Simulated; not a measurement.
# SnC (honeycomb monolayer): band gap by G0W0 on PBEsol

How far does one-shot GW move the PBEsol gap of SnC (honeycomb monolayer)?

Method: PBEsol, then G0W0 on it, plane waves, PAW.

Report form: the programs' logs are mostly left out.

## (1) The starting structure

The cell holds 2 atoms: 1 Sn and 1 C. Its edges and angles: a = 3.556 Å, b = 3.556 Å, c = 23.200 Å, α = 90.0°, β = 90.0°, γ = 120.0°. Vacuum lies along c.

The structure was relaxed with PBEsol-D3(BJ). The runs that relaxed it are not among those shown. The Coulomb interaction is cut off across the vacuum.

The logs state that the PAW files were generated under PBE.

## (2) The PBEsol band structure

Levels along a band path and on the mesh show where this functional puts the band edges.

This step: DFT, PBEsol, plane waves, PAW; PAW set soft_1.

Contents of input.yaml:

```yaml
crystal:
  lattice:
    - [3.5557480248, 0.0, 0.0]
    - [-1.7778740124, 3.0793681189, 0.0]
    - [0.0, 0.0, 23.2]
  atoms:
    - { symbol: Sn, position: [0.3333333333, 0.6666666667, 0.5] }
    - { symbol: C, position: [0.6666666667, 0.3333333333, 0.5] }
  periodic: [true, true, false]
kpoints:
  mp_grid: { grid: [6, 6, 1] }
  band_path:
    path:
      - [0, 0, 0]
      - [0.5, 0, 0]
      - [0.3333333333333, 0.3333333333333, 0]
      - [0, 0, 0]
    npoints: 10
hamiltonian:
  xc: pbesol
  pseudopotentials: { kind: paw, paw: { folder: soft_1 }, xc_functional: pbe }
scf:
  occupations: { method: fermi_dirac, width: 0.02 }
  n_extra_bands: 4
output:
  eigenvalues: true
  write_density: true
  write_potential: true
  elf: true
  volumetric_format: npy
```

The run is started by

```bash
> dft run input.yaml --threads 4 --pin off --max-ram 17510MiB --backend cpu --events-out ev --progress --plain --runs-dir out
```

The job ended after 2.3 s (4 threads of Arm Neoverse V1, shared host; peak memory 0.48 GiB).

Numbers from this step:

| Property | Result |
| --- | --- |
| filled bands | 9 |
| gap | 1.161 eV |
| valence top at | K |
| conduction bottom at | Γ |
| least direct gap | 1.766 eV |
| cell height | 23.2 Å |
| thickness between outer atoms | 0 Å |
| ionisation potential (top face) | 4.614 eV |
| electron affinity (top face) | 3.454 eV |

Over mesh and path the gap is 1.161 eV, from k = (0.333, 0.333, 0.000) to k = Γ. The least direct gap found is 1.766 eV, at k = Γ. The program's warnings for this run: xc potential rough in thin density.

The electronic bands at the labelled points (eV, zero at the top of the highest nominally filled band):

```tsv
point	band 6	band 7	band 8	band 9	band 10	band 11	band 12	band 13
Γ	-12.46	-3.08	-0.61	-0.61	1.16	4.09	4.11	5.22
halfway	-11.66	-4.23	-2.18	-1.74	2.81	4.07	4.88	5.68
M	-10.04	-7.35	-2.60	-0.57	2.24	2.84	6.52	7.45
halfway	-9.83	-7.24	-3.78	-0.35	2.22	4.24	6.69	7.00
K	-9.49	-7.22	-4.77	0.00	2.07	5.33	6.38	7.34
halfway	-11.39	-4.66	-2.53	-1.89	3.52	3.87	5.43	5.92
Γ	-12.46	-3.08	-0.61	-0.61	1.16	4.09	4.11	5.22
```

Valence density in the ca plane at fractional y = 0.333, with atoms of C within 0.2 Å of it. It is the smooth field of the valence electrons, not physical close to the nuclei.

Values in e/Å³, 5 rows by 16 columns, each cell a mean:
```
0.0 0.0 0.0 0.0 0.0 0.0 0.0 0.4 0.7 0.1 0.0 0.0 0.0 0.0 0.0 0.0
0.0 0.0 0.0 0.0 0.0 0.0 0.0 0.8 1.3 0.2 0.0 0.0 0.0 0.0 0.0 0.0
0.0 0.0 0.0 0.0 0.0 0.0 0.0 0.5 0.8 0.1 0.0 0.0 0.0 0.0 0.0 0.0
0.0 0.0 0.0 0.0 0.0 0.0 0.0 0.2 0.3 0.1 0.0 0.0 0.0 0.0 0.0 0.0
0.0 0.0 0.0 0.0 0.0 0.0 0.0 0.2 0.3 0.1 0.0 0.0 0.0 0.0 0.0 0.0
```
Columns run along c (16.0 Å, from fractional 0.16 to 0.84 of the cell), rows up along a (3.6 Å). Atoms in or near the plane, at fractional coordinates: C at (0.50, 0.67).

ELF in the ca plane at fractional y = 0.333, with atoms of C within 0.2 Å of it. It is the smooth field of the valence electrons, not physical close to the nuclei.

Values, 5 rows by 16 columns, each cell a mean:
```
0.00 0.00 0.00 0.00 0.00 0.04 0.31 0.68 0.71 0.48 0.11 0.01 0.00 0.00 0.00 0.00
0.00 0.00 0.00 0.00 0.00 0.07 0.42 0.67 0.44 0.61 0.16 0.01 0.00 0.00 0.00 0.00
0.00 0.00 0.00 0.00 0.00 0.04 0.32 0.68 0.71 0.50 0.11 0.01 0.00 0.00 0.00 0.00
0.00 0.00 0.00 0.00 0.00 0.02 0.16 0.33 0.34 0.25 0.05 0.00 0.00 0.00 0.00 0.00
0.00 0.00 0.00 0.00 0.00 0.02 0.16 0.32 0.32 0.24 0.05 0.00 0.00 0.00 0.00 0.00
```
Columns run along c (16.0 Å, from fractional 0.16 to 0.84 of the cell), rows up along a (3.6 Å). Atoms in or near the plane, at fractional coordinates: C at (0.50, 0.67).

## (3) One-shot GW

G0W0 replaces the xc potential by a self-energy built once from the orbitals of the start. Levels are corrected in the window of bands that the input names, at points of the mesh.

This step: G0W0 on PBEsol, plane waves, PAW; PAW set soft_1.

input.yaml, the sections that differ from step 2:

```yaml
kpoints:
  mp_grid: { grid: [6, 6, 1] }
scf:
  occupations: { method: fixed }
  convergence: { dr2_threshold: 1.0e-10 }
gw:
  n_empty_bands: 302
  ecut_chi: 65.0
  qp_bands: [v2, c2]
  qp_kpoints: band_edges
  screening: { model: contour_deformation }
# crystal, hamiltonian: as in step 2
# output: removed
```

Elapsed: 82 s, on 4 threads; peak memory 2.1 GiB.

Numbers from this step:

| Quantity | Value |
| --- | --- |
| bands summed | 311 |
| plane waves in the screening matrix | 313 |
| q-points in the mesh | 36 |
| G0W0 gap over the corrected points | 2.275 eV |
| k of the valence top | 0.3333, 0.3333, 0 |
| k of the conduction bottom | 0, 0, 0 |
| starting gap on the mesh | 1.161 eV |
| Z at the valence top | 0.6914 |
| Z at the conduction bottom | 0.7304 |
| least direct G0W0 gap over the corrected points | 2.825 eV |

Over 6 of 7 irreducible mesh points the G0W0 gap is 2.275 eV, from k = (0.333, 0.333, 0.000) to k = Γ. The PBEsol gap of this run on the mesh is 1.161 eV. The two states that bound the G0W0 gap lie that far apart at the start, so the correction of the gap is 2.275 − 1.161 = +1.114 eV.

Labels follow the order of the start: v1 is the top filled band, c1 the lowest empty one; levels that stay degenerate share a row, the window can cut a multiplet, doubted levels are not marked in this list, bands outside the window were not corrected, and the list may be a part of the corrected levels. Levels before and after the correction, in eV, zero at the valence-band top of each column:

```tsv
	conduction bottom	valence top
Kohn-Sham	1.16	0.00
G0W0	2.27	0.00
```

```tsv
	level	occupation	energy (eV)
Kohn-Sham	Γ v2-v1	2	-0.605
Kohn-Sham	Γ c1	0	1.161
Kohn-Sham	Γ c2	0	4.086
Kohn-Sham	(0.333 0.333 0) v2	2	-4.767
Kohn-Sham	(0.333 0.333 0) v1	2	0.000
Kohn-Sham	(0.333 0.333 0) c1	0	2.074
Kohn-Sham	(0.333 0.333 0) c2	0	5.331
G0W0	Γ v2-v1	2	-0.550
G0W0	Γ c1	0	2.275
G0W0	Γ c2	0	4.597
G0W0	(0.333 0.333 0) v2	2	-4.842
G0W0	(0.333 0.333 0) v1	2	0.000
G0W0	(0.333 0.333 0) c1	0	2.923
G0W0	(0.333 0.333 0) c2	0	6.518
```

The parts of the quasiparticle energy for the two states that bound the G0W0 gap, in eV on the run's own scale (QP = start + Σx + Σc − Vxc, with Σc at the quasiparticle energy):

```tsv
edge	k	band	start	Σx	Σc	Vxc	Z	QP
valence top	(0.333, 0.333, 0.000)	9	−4.614	−15.466	1.522	−13.602	0.691	−4.956
conduction bottom	Γ	10	−3.454	−9.852	−3.274	−13.898	0.730	−2.682
```

## (4) Spin-orbit coupling

This run has two-component orbitals with spin-orbit coupling.

This step: DFT, PBEsol with spin-orbit coupling, plane waves, PAW; PAW set soft_1.

Contents of input.yaml:

```yaml
crystal:
  lattice:
    - [3.5557480248, 0.0, 0.0]
    - [-1.7778740124, 3.0793681189, 0.0]
    - [0.0, 0.0, 23.2]
  atoms:
    - { symbol: Sn, position: [0.3333333333, 0.6666666667, 0.5] }
    - { symbol: C, position: [0.6666666667, 0.3333333333, 0.5] }
  periodic: [true, true, false]
kpoints:
  mp_grid: { grid: [6, 6, 1] }
  band_path:
    path: [[0.0, 0.0, 0.0], [0.5, 0.0, 0.0], [0.3333333333, 0.3333333333, 0.0]]
    npoints: 1
hamiltonian:
  xc: pbesol
  pseudopotentials: { kind: paw_fr, paw: { folder: soft_1 }, xc_functional: pbe }
scf:
  occupations: { method: fermi_dirac, width: 0.02 }
  n_extra_bands: 8
magnetization:
  noncollinear: true
  spin_orbit: true
output:
  eigenvalues: true
  write_density: true
  write_potential: true
  elf: true
  volumetric_format: npy
```

The job ended after 6.8 s (4 threads; peak memory 0.85 GiB; 25 s of CPU time).

Numbers from this step:

```
gap                             : 1.159 eV
valence top at                  : K
conduction bottom at            : Γ
least direct gap                : 1.715 eV
cell height                     : 23.2 Å
thickness between outer atoms   : 0 Å
ionisation potential (top face) : 4.609 eV
electron affinity (top face)    : 3.451 eV
```

Over mesh and listed points the gap is 1.159 eV, from k = (0.333, 0.333, 0.000) to k = Γ. The least direct gap found is 1.715 eV, at k = Γ. PBEsol+SOC against PBEsol: 1.159 − 1.161 = −0.002 eV, with the same mesh, set of files (read in its fully relativistic form for the spin-orbit run) and cutoff, and both edges at the same k points. The spin-orbit run sees mesh and listed points alone, so its gap is an upper bound: the coupling can move an edge off these points, the more so as this crystal has no centre of inversion, and the change over the zone, its sign included where it is small, is not known. The program's warnings for this run: xc potential rough in thin density.

## (5) Side by side

Each gap is the least one over the points named; times are wall times on shared hosts, not benchmarks. A G0W0 time includes the run's own self-consistent start. Runs with listed points see these and the mesh alone, so an edge that moves elsewhere is missed. Rows marked * are further runs, not shown as steps, whose inputs differ from the G0W0 step on the same start in the columns given; solver thresholds can differ too.

```tsv
level	mesh	files, cutoff	bands summed, screening	points	gap (eV)	valence top	conduction bottom	least direct gap (eV)	time
PBEsol	6×6×1	soft_1 PAW, 420 eV	-	mesh and path	1.161	(0.333, 0.333, 0.000)	Γ	1.766	2.3 s
PBEsol+SOC	6×6×1	soft_1 PAW, 420 eV	-	mesh and listed points	1.159	(0.333, 0.333, 0.000)	Γ	1.715	6.8 s
G0W0@PBEsol*	6×6×1	soft_1 PAW, 420 eV	133, 36 eV	6 of 7 irreducible mesh points	2.139	(0.333, 0.333, 0.000)	Γ	2.585	18 s
G0W0@PBEsol	6×6×1	soft_1 PAW, 420 eV	311, 65 eV	6 of 7 irreducible mesh points	2.275	(0.333, 0.333, 0.000)	Γ	2.825	82 s
```

## (6) What came out

```json
{
  "PBEsol gap over mesh and path": "1.161 eV, from k = (0.333, 0.333, 0.000) to k = Γ",
  "G0W0@PBEsol gap over 6 of 7 irreducible mesh points": "2.275 eV, from k = (0.333, 0.333, 0.000) to k = Γ",
  "PBEsol+SOC gap over mesh and listed points": "1.159 eV",
  "GW settings": "6×6×1 mesh, 302 empty bands, screening to 65 eV, PAW set soft_1 files",
  "known limits": "finite bands, screening cutoff and k mesh; no spin-orbit coupling in G0W0; screening cutoff under 40 eV in some runs"
}
```

Over 6 of 7 irreducible mesh points the G0W0 gap is 2.275 eV, from k = (0.333, 0.333, 0.000) to k = Γ. The PBEsol gap of this run on the mesh is 1.161 eV. The two states that bound the G0W0 gap lie that far apart at the start, so the correction of the gap is 2.275 − 1.161 = +1.114 eV. The valence state moves by −4.956 − (−4.614) = −0.342 eV and the conduction state by −2.682 − (−3.454) = +0.772 eV, on the run's own scale; with 133 bands the edge states move by −0.077 and +0.902 eV, so the split between the edges depends on the bands and cutoff. Both edges that PBEsol shows over mesh and path lie at k points where levels were corrected. Levels at other points were not corrected, so a lower G0W0 gap elsewhere in the zone is not ruled out. From 133 bands and 36 eV to 311 bands and 65 eV the gap moves by 2.275 − 2.139 = +0.136 eV; bands and screening cutoff rise together, so their parts are not told apart. Two runs can't test a law of convergence, so the limit is not known. PBEsol+SOC against PBEsol: 1.159 − 1.161 = −0.002 eV, with the same mesh, set of files (read in its fully relativistic form for the spin-orbit run) and cutoff, and both edges at the same k points. The spin-orbit run sees mesh and listed points alone, so its gap is an upper bound: the coupling can move an edge off these points, the more so as this crystal has no centre of inversion, and the change over the zone, its sign included where it is small, is not known. What spin-orbit coupling does to the G0W0 levels was not computed, so no sum with the G0W0 gap is formed. The G0W0 runs are scalar-relativistic. No pair of G0W0 runs that differ in the mesh alone is shown (6×6×1 is a supercell whose nearest images lie 21 Å apart), so the error from the mesh is not known here. G0W0 is shown with one set of atomic data (soft_1 PAW), so the error from the files is not known here. A screening cutoff under 40 eV is crude: G0W0@PBEsol with 133 bands at 36 eV.

[Paths, hosts, dates, memory and timing lines, banners, echoed tables and standing remarks are left out of the program output.]

[Logs are printed without paths, hosts, clocks, repeated set-up lines and the standing remarks that a program may print on its own settings, such as how far it seeks lower states.]

[Runs of the session that timed out or met a known fault of the program may be left out.]

[Cells called generated may have been cut or substituted from an entry of the Crystallography Open Database or the Materials Project.]

[Hosts, paths, dates, database ids (printed as entryN), source tags and the programs' standing remarks are cut or masked in the printed files.]
